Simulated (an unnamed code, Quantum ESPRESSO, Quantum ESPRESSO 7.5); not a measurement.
## STM maps of BeTe(110), 5 layers

Aim: filled- and empty-state images of BeTe(110), 5 layers in the Tersoff-Hamann picture.

Main program and level: Quantum ESPRESSO 7.5; plane-wave DFT, PBEsol, GBRV ultrasoft pseudopotentials (geometry and cross-check by the unnamed code with PAW datasets; geometry under PBE).

This is a report of a sequence of runs, with most program output left out.

## 1. Set-up

The cell holds 10 atoms: 5 Be and 5 Te. Cell: a = 5.660 Å, b = 4.002 Å, c = 24.004 Å, α = 90.0°, β = 90.0°, γ = 90.0°. It derives from BeTe. Vacuum lies along c.

## 2. Geometry from the unnamed code

The geometry comes first, from a plane-wave PAW code, so that the later runs on this slab share one structure.

Input file input.yaml:

```yaml
crystal:
  lattice:
    - [5.66, 0.0, 0.0]
    - [0.0, 4.0022243815, 0.0]
    - [0.0, 0.0, 24.004448763]
  atoms:
    - { symbol: Be, position: [0.0, 0.0, 0.3332715564] }
    - { symbol: Te, position: [0.25, 0.5, 0.3332715564] }
    - { symbol: Be, position: [0.5, 0.5, 0.4166357782] }
    - { symbol: Te, position: [0.75, 0.0, 0.4166357782] }
    - { symbol: Be, position: [0.0, 0.0, 0.5] }
    - { symbol: Te, position: [0.25, 0.5, 0.5] }
    - { symbol: Be, position: [0.5, 0.5, 0.5833642218] }
    - { symbol: Te, position: [0.75, 0.0, 0.5833642218] }
    - { symbol: Be, position: [0.0, 0.0, 0.6667284436] }
    - { symbol: Te, position: [0.25, 0.5, 0.6667284436] }
kpoints:
  mp_grid: { grid: [4, 6, 1] }
hamiltonian:
  xc: pbe
scf:
  occupations: { method: fermi_dirac, width: 0.05 }
  convergence: { dr2_threshold: 1.0e-08 }
relax:
  f_tol: 0.02
  constraints: [{ sites: [4, 5] }]
output:
  write_potential: true
  write_density: true
  volumetric_format: npy
```

On the command line:

```console
> dft run input.yaml --threads 4 --pin off --max-ram 8192MiB --backend cpu --events-out ev --progress --plain --runs-dir out
```

Elapsed: 32 s, on 4 threads of Arm Neoverse V2, shared host; peak memory 1 GiB; 2.1 min of CPU time.

The steps of the relaxation:

| step | energy less that of the first step (eV) | largest force component (eV/Å) |
| --- | --- | --- |
| 1 | 0.0000 | 1.2933 |
| 2 | -0.7219 | 0.7175 |
| 3 | -0.9863 | 0.3433 |
| 4 | -1.0713 | 0.0628 |
| 5 | -1.0735 | 0.0114 |

The atoms that moved most (Å):

| atom | dx | dy | dz | length |
| --- | --- | --- | --- | --- |
| Be1 | 0.386 | 0.000 | 0.486 | 0.621 |
| Be9 | 0.386 | 0.000 | -0.486 | 0.621 |
| Te10 | 0.092 | 0.000 | 0.150 | 0.176 |
| Te2 | 0.092 | 0.000 | -0.150 | 0.176 |
| Be3 | -0.029 | 0.000 | -0.055 | 0.063 |
| Be7 | -0.029 | 0.000 | 0.055 | 0.063 |
| Te8 | -0.024 | 0.000 | -0.006 | 0.025 |
| Te4 | -0.024 | 0.000 | 0.006 | 0.025 |

The relaxation lowers the energy by 107 meV an atom. Held were the atoms numbered 5 and 6; the forces quoted are those on the free ones.

Read from the output:

```
free energy         : -35366.0651 eV
Fermi energy        : 0.6602 eV
gap by band count   : 1.631 eV
symmetry operations : 4
```

## 3. Self-consistent run

Both faces are alike, so no dipole correction is needed.

Level of this step: plane-wave DFT, PBEsol, GBRV ultrasoft pseudopotentials (Quantum ESPRESSO 7.5).

Input file scf.in:

```
&control
  prefix = 'scf'
  outdir = './out'
  pseudo_dir = './pseudo'
  calculation = 'scf'
  tprnfor = .true.
/
&system
  ibrav = 0
  nat = 10
  ntyp = 2
  ecutwfc = 40
  ecutrho = 200
  occupations = 'smearing'
  smearing = 'gaussian'
  degauss = 0.01
/
&electrons
  conv_thr = 1e-07
  mixing_beta = 0.4
  electron_maxstep = 120
  mixing_mode = 'local-TF'
/
ATOMIC_SPECIES
  Be  9.0122  be_pbesol_v1.4.uspp.F.UPF
  Te  127.6000  te_pbesol_v1.uspp.F.UPF
CELL_PARAMETERS angstrom
  5.66000000000000 0.00000000000000 0.00000000000000
  0.00000000000000 4.00222438150000 0.00000000000000
  0.00000000000000 0.00000000000000 24.00444876300000
ATOMIC_POSITIONS crystal
  Be  0.068220484343 -0.000000000000 0.353531521400
  Te  0.266329227729 0.500000000000 0.327039621704
  Be  0.494833212809 0.500000000000 0.414328036960
  Te  0.745729301833 -0.000000000000 0.416875994726
  Be  0.000000000000 0.000000000000 0.500000000000
  Te  0.250000000000 0.500000000000 0.500000000000
  Be  0.494833212809 0.500000000000 0.585671963040
  Te  0.745729301833 -0.000000000000 0.583124005274
  Be  0.068220484343 0.000000000000 0.646468478600
  Te  0.266329227729 0.500000000000 0.672960378296
K_POINTS automatic
  4 6 1 0 0 0
```

On the command line:

```console
> OMP_NUM_THREADS=1 mpirun -n 4 pw.x -nk 2 -in scf.in > scf.out
```

Numbers from this step:

* free energy: -3711.8755 eV
* Fermi energy: -0.3676 eV

## 4. Electrostatic potential

The electrostatic potential (plot_num = 11) is written and averaged over planes.

Input file pot.in:

```
&inputpp
  prefix = 'scf'
  outdir = './out'
  filplot = 'pot.dat'
  plot_num = 11
/
```

On the command line:

```console
> OMP_NUM_THREADS=1 mpirun -n 4 pp.x -in pot.in > pot.out
```

Read from the output:

```
slope of the potential above                                          : 7.16e-5 eV/Å
upper vacuum line continued to the top atoms, over the Fermi level    : 4.692 eV
slope of the potential below                                          : -4.69e-5 eV/Å
lower vacuum line continued to the bottom atoms, over the Fermi level : 4.692 eV
vacuum level at the upper face over a Fermi level inside the gap      : 4.693 eV
vacuum level at the lower face over a Fermi level inside the gap      : 4.693 eV
```

The potential energy, planar mean oscillates, so the rows of the table below give means over windows of 2.11 Å about each position, cut where the curve ends. Its maxima inside the range that stand out by 2 % of the span (Å: eV): 7.8: 11.4, 10.0: 9.62, 12.0: 9.76, 14.0: 9.62, 16.2: 11.4. Its minima: 6.9: 2.69, 8.9: -1.10, 11.0: -0.0408, 13.0: -0.0408, 15.1: -1.10, 17.1: 2.69.

Electrostatic potential energy of an electron; zero at the Fermi level, which the smearing puts inside the gap. Table of potential energy, planar mean by z; means over each step:

z (Å), potential energy, planar mean (eV) and a bar from the least value:
```
     1.05        4.7 #########
     3.17        4.7 #########
     5.28        4.6 ########
     7.39        6.4 ##############################
     9.50        4.0 
    11.61        4.7 ##########
    13.72        4.5 #######
    15.83        5.0 #############
    17.94        4.1 ##
    20.05        4.7 #########
    22.16        4.7 #########
```

The vacuum is flat to 0.1 meV/Å, so its level is well defined. Inside the slab the curve depends on the local part of the pseudopotentials; only the vacuum level has a meaning of its own.

## 5. Non-self-consistent run on a denser mesh

An energy window needs more k-points and empty bands than the ground state, and tightly converged tails in the vacuum.

nscf.in is the input of step 3 with these lines changed:

```diff
@@ -1,7 +1,6 @@
 &control
-  prefix = 'scf'
+  prefix = 'nscf'
   outdir = './out'
   pseudo_dir = './pseudo'
-  calculation = 'scf'
-  tprnfor = .true.
+  calculation = 'nscf'
 /
@@ -16,5 +15,6 @@
   degauss = 0.01
+  nbnd = 37
 /
 &electrons
-  conv_thr = 1e-07
+  conv_thr = 1e-09
   mixing_beta = 0.4
@@ -22,2 +22,3 @@
   mixing_mode = 'local-TF'
+  diago_full_acc = .true.
 /
@@ -42,2 +43,2 @@
 K_POINTS automatic
-  4 6 1 0 0 0
+  8 12 1 0 0 0
```

On the command line:

```console
> cp -r out/scf.save out/nscf.save
> cp out/scf.xml out/nscf.xml
> OMP_NUM_THREADS=1 mpirun -n 4 pw.x -nk 1 -in nscf.in > nscf.out
```

Read from the output:

- Fermi energy: -0.2057 eV

## 6. Image for the window -2 to 0 eV

plot_num = 10 sums |ψ|² between emin and emax. In the Tersoff-Hamann picture the current is taken as proportional to this sum, best at low bias; filled states show at negative sample bias.

Input file ildos0.in:

```
&inputpp
  prefix = 'nscf'
  outdir = './out'
  filplot = 'ildos0.dat'
  plot_num = 10
  emin = -2.2057
  emax = -0.2057
/
```

On the command line:

```console
> OMP_NUM_THREADS=1 mpirun -n 4 pp.x -in ildos0.in > ildos0.out
```

Read from the output:

- corrugation, -2 to 0 eV, current set at 3.5 Å: 1.358 Å
- decay constant κ of the states from -2 to 0 eV (the density falls as exp(−2κz)): 1.353 Å⁻¹

Window -2 to 0 eV. The planar mean of the window's density by height over the top atom:

| height over the top atom (Å) | planar mean of the window's density (e/Å³) |
| --- | --- |
| 1.50 | 0.00639 |
| 1.70 | 0.00394 |
| 1.90 | 0.00238 |
| 2.10 | 0.00141 |
| 2.30 | 8.3e-4 |
| 2.50 | 4.9e-4 |
| 2.70 | 2.8e-4 |
| 2.90 | 1.7e-4 |
| 3.10 | 9.7e-5 |
| 3.30 | 5.6e-5 |
| 3.50 | 3.3e-5 |
| 3.70 | 1.9e-5 |
| 3.90 | 1.1e-5 |
| 4.10 | 6.4e-6 |
| 4.30 | 3.7e-6 |
| 4.50 | 2.2e-6 |
| 4.70 | 1.3e-6 |
| 4.90 | 7.4e-7 |

Density over a1 and a2. Window -2 to 0 eV about the Fermi level; constant height, 2.5 Å over the top atom.

Ten even steps from '0' (0.04 × 1e-3 e/Å³) to '9' (2.26 × 1e-3 e/Å³), each cell a mean:
```
0000000111110000000000000
0000001111111000000000000
0000111122211100000000000
0001122222222110000000000
0011223333332111000000000
0012234455443211000000000
0112345666543321000000000
0123456777654321100000000
0123467888765321100000000
1123568999875422100000000
1123568999875432100000000
1123568999875432100000000
1123467898865421100000000
0123456788764321100000000
0112345666654321100000000
0112334555543211000000000
0011233444432211000000000
0001122333322110000000000
0000111222221100000000000
0000011111111100000000000
0000001111111000000000000
0000000111110000000000000
```
Columns: a1 from 0 to 0.96; rows upwards: a2 from 0 to 0.972.

Density over a1 and a2. Window -2 to 0 eV about the Fermi level; constant height, 3.5 Å over the top atom.

Ten even steps from '0' (0.05 × 1e-4 e/Å³) to '9' (1.07 × 1e-4 e/Å³), each cell a mean:
```
0001112222222111000000000
0001122222222111000000000
0011222333332211000000000
0112233444433221100000000
0112334455443321100000000
1123345666554322110000000
1123456777665432110000000
1234567888765432110000000
1234568899876543211000001
1234678999986543211000001
1234678999987543211000001
1234678999986543211000001
1234578999876543211000001
1234567888876532210000000
1223456777765432110000000
1123455666654432110000000
0122344555544321100000000
0112233444443221100000000
0011223333332211100000000
0011122233322211000000000
0001112222222111000000000
0001112222222111000000000
```
Columns: a1 from 0 to 0.96; rows upwards: a2 from 0 to 0.972.

Tip height over the top atom over a1 and a2. Window -2 to 0 eV about the Fermi level; constant current, set by the mean density at 3.5 Å.

Ten even steps from '0' (2.55 Å) to '9' (3.89 Å), each cell a mean:
```
2334556666666554321000001
2345566777766654432100011
3445667777777665432100012
3456677888877765432110122
4566778888887766543211123
4567788899888776543211223
5677889999998876654222234
5678899999998877654322234
5678899999999887654322234
5678899999999887654322334
6678899999999887654322345
6678899999999887654322345
5678899999999887654322334
5678899999999877654322234
5677889999998877654322234
5567888999988876543221234
4567788888888776543211123
4456777888887765543111123
3455677777777665432100112
2345566777776655432100012
2344566667766654321000001
2334556666666554321000001
```
Columns: a1 from 0 to 0.96; rows upwards: a2 from 0 to 0.972.

Density of the states in the window in the ca plane at fractional y = 0.000, with atoms of Be and Te within 0.2 Å of it.

Ten steps, logarithmic in the rise over the least value, from '0' (0.000 Å⁻³) to '9' (0.068 Å⁻³), each cell a mean:
```
00000000000000000012345789988887777888899875
00000000000000000011236899988998778998899986
00000000000000000001236899887998668997889986
00000000000000000001235799898897667988989975
00000000000000000011234688888987557898888864
00000000000000000112223578888875335788888753
00000000000000001122222357888764224678887532
00000000000000001223321135666542112456665311
00000000000000011233322123444321111234443212
00000000000000011233323333222122222212223333
00000000000000011222235554211123443211124555
00000000000000001122457764311235665321134677
00000000000000001123567764322346776432234677
00000000000000000123566755444456776544445576
00000000000000000123455787766666666666677875
```
Columns run along c (16.0 Å, from fractional 0.01 to 0.67 of the cell), rows up along a (5.7 Å). Atoms in or near the plane, at fractional coordinates: Be at (0.35, 0.07), Te at (0.42, 0.75), Be at (0.50, 0.00), Te at (0.58, 0.75), Be at (0.65, 0.07).

Shared out to the nearest atoms, the density of the states in the window has 72 % on Te; its largest share on one atom is 19 % (Te10), and it takes 7 of the 10 atoms to pass 80 %.

## 7. Image for the window 0 to 2 eV

Input file ildos1.in:

```
&inputpp
  prefix = 'nscf'
  outdir = './out'
  filplot = 'ildos1.dat'
  plot_num = 10
  emin = -0.2057
  emax = 1.7943
/
```

On the command line:

```console
> OMP_NUM_THREADS=1 mpirun -n 4 pp.x -in ildos1.in > ildos1.out
```

Read from the output:

- corrugation, 0 to 2 eV, current set at 2.5 Å: 1.289 Å
- corrugation, 0 to 2 eV, current set at 3.5 Å: 0.9407 Å
- decay constant κ of the states from 0 to 2 eV (the density falls as exp(−2κz)): 1.102 Å⁻¹

Window 0 to 2 eV. Planar mean of the window's density against height over the top atom:

| height over the top atom (Å) | planar mean of the window's density (e/Å³) |
| --- | --- |
| 1.50 | 0.00266 |
| 1.70 | 0.00177 |
| 1.90 | 0.00116 |
| 2.10 | 7.6e-4 |
| 2.30 | 4.9e-4 |
| 2.50 | 3.1e-4 |
| 2.70 | 2.0e-4 |
| 2.90 | 1.3e-4 |
| 3.10 | 8.4e-5 |
| 3.30 | 5.4e-5 |
| 3.50 | 3.5e-5 |
| 3.70 | 2.2e-5 |
| 3.90 | 1.4e-5 |
| 4.10 | 9.3e-6 |
| 4.30 | 6.0e-6 |
| 4.50 | 3.9e-6 |
| 4.70 | 2.6e-6 |
| 4.90 | 1.7e-6 |

Density over a1 and a2. Window 0 to 2 eV about the Fermi level; constant height, 2.5 Å over the top atom.

Values in units of 1e-4 e/Å³, 12 rows by 16 columns, each cell a mean:
```
7.7 7.4 6.6 5.4 4.2 3.1 2.3 1.8 1.6 1.7 2.1 2.9 3.9 5.0 6.3 7.2
6.7 6.5 5.9 5.1 4.2 3.2 2.5 1.9 1.6 1.6 2.0 2.6 3.5 4.5 5.6 6.3
5.1 5.0 4.8 4.5 4.0 3.4 2.7 2.0 1.6 1.5 1.7 2.2 2.8 3.6 4.3 4.8
3.2 3.3 3.5 3.7 3.9 3.6 3.0 2.2 1.7 1.4 1.4 1.7 2.1 2.6 2.9 3.2
1.6 1.8 2.3 3.1 3.8 3.9 3.3 2.4 1.7 1.3 1.2 1.3 1.5 1.7 1.8 1.7
0.8 1.0 1.7 2.8 3.8 4.0 3.5 2.5 1.7 1.2 1.1 1.1 1.2 1.3 1.2 1.0
1.0 1.1 1.8 2.9 3.8 4.0 3.5 2.5 1.7 1.2 1.1 1.2 1.3 1.4 1.3 1.2
2.1 2.2 2.7 3.3 3.8 3.8 3.2 2.3 1.7 1.3 1.3 1.4 1.7 2.0 2.1 2.2
3.9 3.9 3.9 4.0 3.9 3.5 2.9 2.1 1.6 1.4 1.5 1.9 2.4 2.9 3.4 3.7
5.7 5.6 5.2 4.7 4.1 3.3 2.6 1.9 1.6 1.6 1.8 2.3 3.1 3.9 4.8 5.4
7.1 6.9 6.2 5.2 4.2 3.2 2.4 1.8 1.6 1.7 2.0 2.7 3.6 4.7 5.9 6.7
7.8 7.6 6.7 5.5 4.2 3.1 2.3 1.8 1.6 1.7 2.2 2.9 3.9 5.1 6.4 7.4
```
Columns: a1 from 0 to 0.96; rows upwards: a2 from 0 to 0.972.

Tip height over the top atom over a1 and a2. Window 0 to 2 eV about the Fermi level; constant current, set by the mean density at 2.5 Å.

Values in Å, 12 rows by 16 columns, each cell a mean:
```
2.88 2.86 2.82 2.74 2.63 2.49 2.33 2.14 2.06 2.13 2.27 2.45 2.60 2.72 2.81 2.86
2.82 2.81 2.77 2.71 2.62 2.51 2.37 2.19 2.08 2.10 2.23 2.40 2.55 2.66 2.75 2.80
2.70 2.70 2.68 2.65 2.60 2.53 2.43 2.25 2.10 2.04 2.14 2.30 2.44 2.56 2.64 2.69
2.51 2.51 2.54 2.57 2.59 2.56 2.48 2.32 2.13 1.97 2.01 2.15 2.29 2.39 2.46 2.50
2.19 2.23 2.37 2.49 2.57 2.58 2.52 2.36 2.15 1.89 1.86 1.98 2.10 2.18 2.22 2.21
1.75 1.91 2.25 2.45 2.57 2.59 2.54 2.39 2.16 1.85 1.76 1.85 1.96 2.01 1.99 1.89
1.88 2.00 2.28 2.46 2.57 2.59 2.54 2.38 2.16 1.86 1.78 1.88 1.99 2.05 2.05 1.98
2.31 2.34 2.43 2.52 2.58 2.57 2.51 2.35 2.14 1.92 1.91 2.04 2.16 2.25 2.31 2.32
2.58 2.58 2.59 2.60 2.59 2.55 2.46 2.30 2.12 2.00 2.06 2.21 2.34 2.45 2.53 2.57
2.75 2.74 2.71 2.67 2.61 2.52 2.41 2.23 2.09 2.06 2.18 2.34 2.48 2.60 2.68 2.73
2.84 2.83 2.79 2.72 2.63 2.50 2.35 2.17 2.07 2.11 2.25 2.42 2.57 2.69 2.78 2.82
2.89 2.87 2.82 2.74 2.64 2.49 2.32 2.13 2.06 2.13 2.28 2.46 2.61 2.73 2.82 2.87
```
Columns: a1 from 0 to 0.96; rows upwards: a2 from 0 to 0.972.

Density over a1 and a2. Window 0 to 2 eV about the Fermi level; constant height, 3.5 Å over the top atom.

Ten even steps from '_' (1.14 × 1e-5 e/Å³) to '@' (7.39 × 1e-5 e/Å³), each cell a mean:
```
@@@@@@%%####**++==----::::::::::--==++++####%%@@@@
@@@@%%%%##**++++==----::::::::::--====++**##%%%%@@
%%%%%%##****++====----::::::::::----==++**####%%%%
######****++++====----::::::::::::--====++****####
****++++++======----::::::::::::::----====++++****
============--------::::::::..::::::------========
--------------------::::::........::::::----------
::::..::::::::------::::::..........::::::::::::::
..____......::::::::::::::........................
__________..::::::::::::::....................____
__________....::::::::::......................____
__________..::::::::::::::....................____
________....::::::::::::::........................
..........::::::----::::::............::::::::::..
::::::::::----------::::::........::::::::--------
====----------------::::::......::::::------======
++++++++========----::::::::::::::::----====++++++
##******++++====------::::::::::::----==++++******
%%%%####****++====----::::::::::----==++++**####%%
@@%%%%%%##**++++==----::::::::::----==++**##%%%%@@
@@@@@@%%##****++==----::::::::::--====++**##%%@@@@
@@@@@@%%####**++==----::::::::::--==++**##%%%%@@@@
```
Columns: a1 from 0 to 0.96; rows upwards: a2 from 0 to 0.972.

Tip height over the top atom over a1 and a2. Window 0 to 2 eV about the Fermi level; constant current, set by the mean density at 3.5 Å.

Values in Å, 12 rows by 16 columns, each cell a mean:
```
3.81 3.79 3.75 3.70 3.63 3.55 3.46 3.39 3.36 3.39 3.47 3.56 3.66 3.73 3.78 3.80
3.75 3.74 3.70 3.66 3.60 3.53 3.46 3.38 3.35 3.37 3.44 3.53 3.61 3.68 3.73 3.75
3.65 3.63 3.60 3.58 3.54 3.50 3.45 3.38 3.33 3.33 3.38 3.45 3.53 3.59 3.63 3.65
3.47 3.46 3.46 3.47 3.48 3.47 3.43 3.37 3.31 3.27 3.30 3.35 3.42 3.46 3.49 3.49
3.22 3.22 3.28 3.36 3.42 3.44 3.43 3.37 3.29 3.22 3.22 3.25 3.29 3.31 3.30 3.27
2.95 2.98 3.14 3.28 3.38 3.43 3.42 3.36 3.29 3.20 3.17 3.18 3.20 3.20 3.15 3.07
3.03 3.04 3.17 3.30 3.39 3.43 3.42 3.36 3.29 3.20 3.18 3.19 3.22 3.23 3.19 3.12
3.31 3.31 3.34 3.39 3.44 3.45 3.43 3.37 3.30 3.24 3.24 3.28 3.33 3.36 3.37 3.35
3.54 3.52 3.51 3.51 3.50 3.48 3.44 3.37 3.32 3.29 3.32 3.39 3.46 3.51 3.54 3.55
3.69 3.67 3.64 3.61 3.56 3.51 3.45 3.38 3.34 3.34 3.40 3.48 3.56 3.63 3.67 3.69
3.78 3.76 3.72 3.67 3.61 3.54 3.46 3.38 3.35 3.38 3.45 3.54 3.63 3.70 3.75 3.77
3.81 3.80 3.76 3.70 3.63 3.55 3.47 3.39 3.36 3.40 3.47 3.57 3.66 3.73 3.78 3.81
```
Columns: a1 from 0 to 0.96; rows upwards: a2 from 0 to 0.972.

(Continued in part 2 of 2.)

[Logs are printed without paths, hosts, clocks, repeated set-up lines and the standing remarks that a program may print on its own settings, such as how far it seeks lower states.]

[Hosts, paths, dates, database ids (printed as entryN), source tags and the programs' standing remarks are cut or masked in the printed files.]

[Maps of the electrostatic potential energy from the unnamed code leave out the sawtooth potential of an applied field or a dipole correction, so their vacuum need not be flat; planar profiles and work functions include it.]
